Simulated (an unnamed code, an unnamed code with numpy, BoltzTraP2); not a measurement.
# Band extrema and thermoelectric coefficients of NaLiH2 (invented, CuAu-ordered zincblende type), part 3 of 3

Aim: where do the bands of NaLiH2 (invented, CuAu-ordered zincblende type) have their extrema, how heavy are electrons and holes, and what Seebeck coefficient follows?

unnamed code; DFT PBE, scalar-relativistic, plane waves, PAW.

So far. Step 9 (Curvature at the band edges): The refined gap is 3.576 eV, 41 meV under the value on the ground-state mesh, which misses an extremum. Step 10 (Boltzmann transport at constant relaxation time): The thermal density-of-states mass of electrons, 2.2 mₑ, agrees with 2.2 mₑ from the curvature and the valley count.

## (11) The same bands in BoltzTraP2

BoltzTraP2 reads the same dense bands, as an independent check.

This step: DFT PBE, scalar-relativistic, plane waves, PAW; rigid bands, constant relaxation time (BoltzTraP2 26.3.1).

Started as:

```sh
> btp2 -vv -n 2 interpolate -m 8 -e -0.2 -E 0.2 boltztrap.boltztrap
> btp2 -vv -n 2 integrate interpolation.bt2 300:1000:300
```

Run time: 5 s. Hardware: 2 threads of Arm Neoverse V2, shared host; peak memory 0.39 GiB.

Resolved: 1.6 or more steps of the interpolation mesh to the thermal or Fermi wavevector, and some 400 points in the thermal shell; interpolated between the rows of .condtens and .halltens to the stated doping; y agrees with x. Transport, by row:

```
T (K)  doping (cm^-3, + holes)  mu - E_VBM (eV)  S x (uV/K)  S z (uV/K)  sigma/tau x (1/(Ω m s))  sigma/tau z (1/(Ω m s))  kappa_e/tau x (W/(m K s))  kappa_e/tau z (W/(m K s))  R_H xyz, B along z (cm³/C)  resolved by the mesh
  300                 -1.00e21            3.752       -56.5         -54                  2.72e19                  3.32e19                    1.82e14                    2.28e14                    -0.00529                   yes
  300                 -3.00e20            3.642      -119.7      -114.7                  7.88e18                  1.02e19                    4.95e13                    6.14e13                     -0.0186                   yes
  300                 -1.00e20            3.591      -196.4      -198.6                  2.72e18                  3.48e18                    1.53e13                    1.83e13                     -0.0549                   yes
  300                 -3.00e19            3.552      -294.9      -298.8                  8.30e17                  1.05e18                    4.38e12                    5.29e12                      -0.182                   yes
  300                 -1.00e19            3.522      -388.2      -392.4                  2.78e17                  3.49e17                    1.44e12                    1.75e12                      -0.547                   yes
  300                 -1.00e18            3.461        -586      -590.3                  2.78e16                  3.49e16                    1.43e11                    1.73e11                       -5.48                   yes
  300                  1.00e18           0.1511       720.1         723                  8.48e15                  3.35e16                    5.19e10                    1.65e11                        4.22                   yes
  300                  1.00e19           0.0914       522.2       524.8                  8.47e16                  3.35e17                    5.24e11                    1.66e12                       0.421                   yes
  300                  3.00e19           0.0624       428.3       430.5                  2.54e17                  1.01e18                    1.58e12                    4.97e12                        0.14                   yes
  300                  1.00e20           0.0295       327.3         328                  8.41e17                  3.36e18                    5.27e12                    1.66e13                      0.0412                   yes
  300                  3.00e20          -0.0037       239.2       236.1                  2.49e18                  1.01e19                    1.60e13                    4.99e13                      0.0132                   yes
  300                  1.00e21          -0.0513       153.7       138.6                  8.21e18                  3.36e19                    5.63e13                    1.71e14                     0.00349                   yes
  600                 -1.00e21            3.742      -105.2      -101.3                  2.70e19                  3.29e19                    3.54e14                    4.21e14                    -0.00529                   yes
  600                 -3.00e20            3.617      -188.7      -184.4                  8.04e18                  1.01e19                    9.38e13                    1.14e14                     -0.0181                   yes
  600                 -1.00e20            3.543        -277      -273.6                  2.69e18                  3.38e18                    2.99e13                    3.61e13                     -0.0545                   yes
  600                 -3.00e19            3.474      -378.4      -375.5                  8.08e17                  1.02e18                    8.82e12                    1.06e13                      -0.182                   yes
  600                 -1.00e19            3.416      -472.4      -469.7                  2.70e17                  3.40e17                    2.92e12                    3.51e12                      -0.546                   yes
  600                 -1.00e18            3.296      -670.5      -667.9                  2.70e16                  3.40e16                    2.90e11                    3.49e11                       -5.46                   yes
  600                  1.00e18           0.3575       832.4       790.5                  9.01e15                  3.05e16                    1.18e11                    2.47e11                        2.97                   yes
  600                  1.00e19           0.2383       634.3       592.1                  9.01e16                  3.05e17                    1.19e12                    2.48e12                       0.296                   yes
  600                  3.00e19           0.1812       539.9       497.5                  2.70e17                  9.15e17                    3.57e12                    7.45e12                      0.0985                   yes
  600                  1.00e20           0.1177       436.9       393.9                  9.03e17                  3.04e18                    1.19e13                    2.49e13                      0.0293                   yes
  600                  3.00e20           0.0573       344.5       299.8                  2.72e18                  9.06e18                    3.60e13                    7.51e13                     0.00952                   yes
  600                  1.00e21          -0.0171       247.8       197.9                  9.27e18                  2.93e19                    1.22e14                    2.55e14                     0.00263                   yes
  900                 -1.00e21            3.724        -147      -141.4                  2.72e19                  3.26e19                    5.24e14                    6.14e14                    -0.00521                   yes
  900                 -3.00e20            3.577      -236.8      -231.3                  8.10e18                  9.93e18                    1.44e14                    1.71e14                     -0.0177                   yes
  900                 -1.00e20            3.477      -327.5      -322.3                  2.70e18                  3.33e18                    4.67e13                    5.52e13                     -0.0535                   yes
  900                 -3.00e19            3.378      -429.9      -424.7                  8.10e17                  1.00e18                    1.38e13                    1.64e13                      -0.179                   yes
  900                 -1.00e19            3.292      -524.1      -519.1                  2.70e17                  3.34e17                    4.60e12                    5.43e12                      -0.536                   yes
  900                 -1.00e18            3.112      -722.3      -717.2                  2.70e16                  3.34e16                    4.57e11                    5.39e11                       -5.37                   yes
  900                  1.00e18           0.5847       884.4       829.5                  9.84e15                  2.63e16                    1.56e11                    2.94e11                        2.24                   yes
  900                  1.00e19           0.4059       686.2       631.2                  9.84e16                  2.63e17                    1.57e12                    2.96e12                       0.223                   yes
  900                  3.00e19           0.3205       591.6       536.6                  2.96e17                  7.89e17                    4.73e12                    8.88e12                      0.0743                   yes
  900                  1.00e20           0.2261       488.1       432.9                  9.87e17                  2.62e18                    1.58e13                    2.96e13                      0.0222                   yes
  900                  3.00e20            0.138       394.1       338.6                  2.97e18                  7.79e18                    4.73e13                    8.90e13                     0.00727                   yes
  900                  1.00e21           0.0348       292.3       236.2                  1.01e19                  2.52e19                    1.58e14                    2.98e14                     0.00207                   yes
```

Where its mesh resolves the carriers it lies within 3 µV/K of the own sums, in the mean over directions.

## (12) Transport again, with the gap or the interpolation changed

Another number of star functions tests whether the interpolation has settled.

This step: DFT PBE, scalar-relativistic, plane waves, PAW (unnamed code with numpy post-processing).

Mean of the diagonal. Seebeck coefficient against n-type doping:

```csv
n-type doping (cm^-3),300 K (μV/K),600 K (μV/K),900 K (μV/K)
1.0e17,-787,-869,-920
1.0e18,-589,-671,-721
3.0e18,-494,-576,-627
1.0e19,-391,-472,-523
3.0e19,-298,-378,-429
1.0e20,-200,-277,-326
3.0e20,-119,-188,-235
1.0e21,-54.6,-104,-145
```

Mean of the diagonal. Seebeck coefficient against p-type doping:

```
p-type doping (cm^-3)  300 K (μV/K)  600 K (μV/K)  900 K (μV/K)
               1.0e17           920          1017          1065
               1.0e18           722           819           866
               3.0e18           627           724           772
               1.0e19           524           620           668
               3.0e19           430           526           573
               1.0e20           328           423           470
               3.0e20           238           330           376
               1.0e21           148           231           274
```

Settings: bands on 18×18×12 points, 5521 star functions (12 a point), sums on 132×132×96; no shift of the gap.

For p-type 1e18 cm⁻³ at 900 K the Seebeck coefficient goes from 866 to 866 µV/K.

## (13) Outcome

```yaml
gap: 3.576 eV, indirect
valence_band_maximum: Γ–M at 0.40
conduction_band_minimum: k = (0, 0.45, -0.5)
electron_masses_m: 0.543, 0.819, 1.46
electron_valleys: 4
hole_masses_m: 0.873, 2.11, 4.07
hole_valleys: 4
seebeck_coefficient_at_300_k_n_type_1e19_cm_minus3_x_y_z: -390, -390, -394 µV/K
seebeck_coefficient_at_300_k_p_type_1e19_cm_minus3_x_y_z: 524, 524, 525 µV/K
```

**Reading.** NaLiH2 (invented, CuAu-ordered zincblende type) has an indirect gap of 3.58 eV at this level, from Γ–M at 0.40 to k = (0, 0.45, -0.5), with conductivity masses of 0.80 mₑ (from the curvature) for electrons and 1.6 mₑ for holes. The conduction valley is anisotropic: its heaviest mass is 2.7 times its lightest. At 1e20 cm⁻³ and 300 K the power factor over τ is larger for holes, by a factor of 1.5; equal relaxation times are assumed, which favours heavy bands. BoltzTraP2 and the finer own interpolation differ by 0 µV/K in the median over 36 shared points, 3 at most. Between 1e17 and 1e18 cm⁻³ the Seebeck coefficient of holes falls by 198 µV/K, the (k/e) ln 10 = 198 µV/K a decade of a non-degenerate gas. Semilocal functionals usually give gaps that are too small, and light masses that are too light along with them. The structure was built on a prototype and is not known to exist; its stability against other structures was not tested.

[Launcher and loader lines and one remark on files are left out of these logs.]

[Logs are printed without paths, hosts, clocks, repeated set-up lines and the standing remarks that a program may print on its own settings, such as how far it seeks lower states.]

[Hosts, paths, dates, database ids (printed as entryN), source tags and the programs' standing remarks are cut or masked in the printed files.]
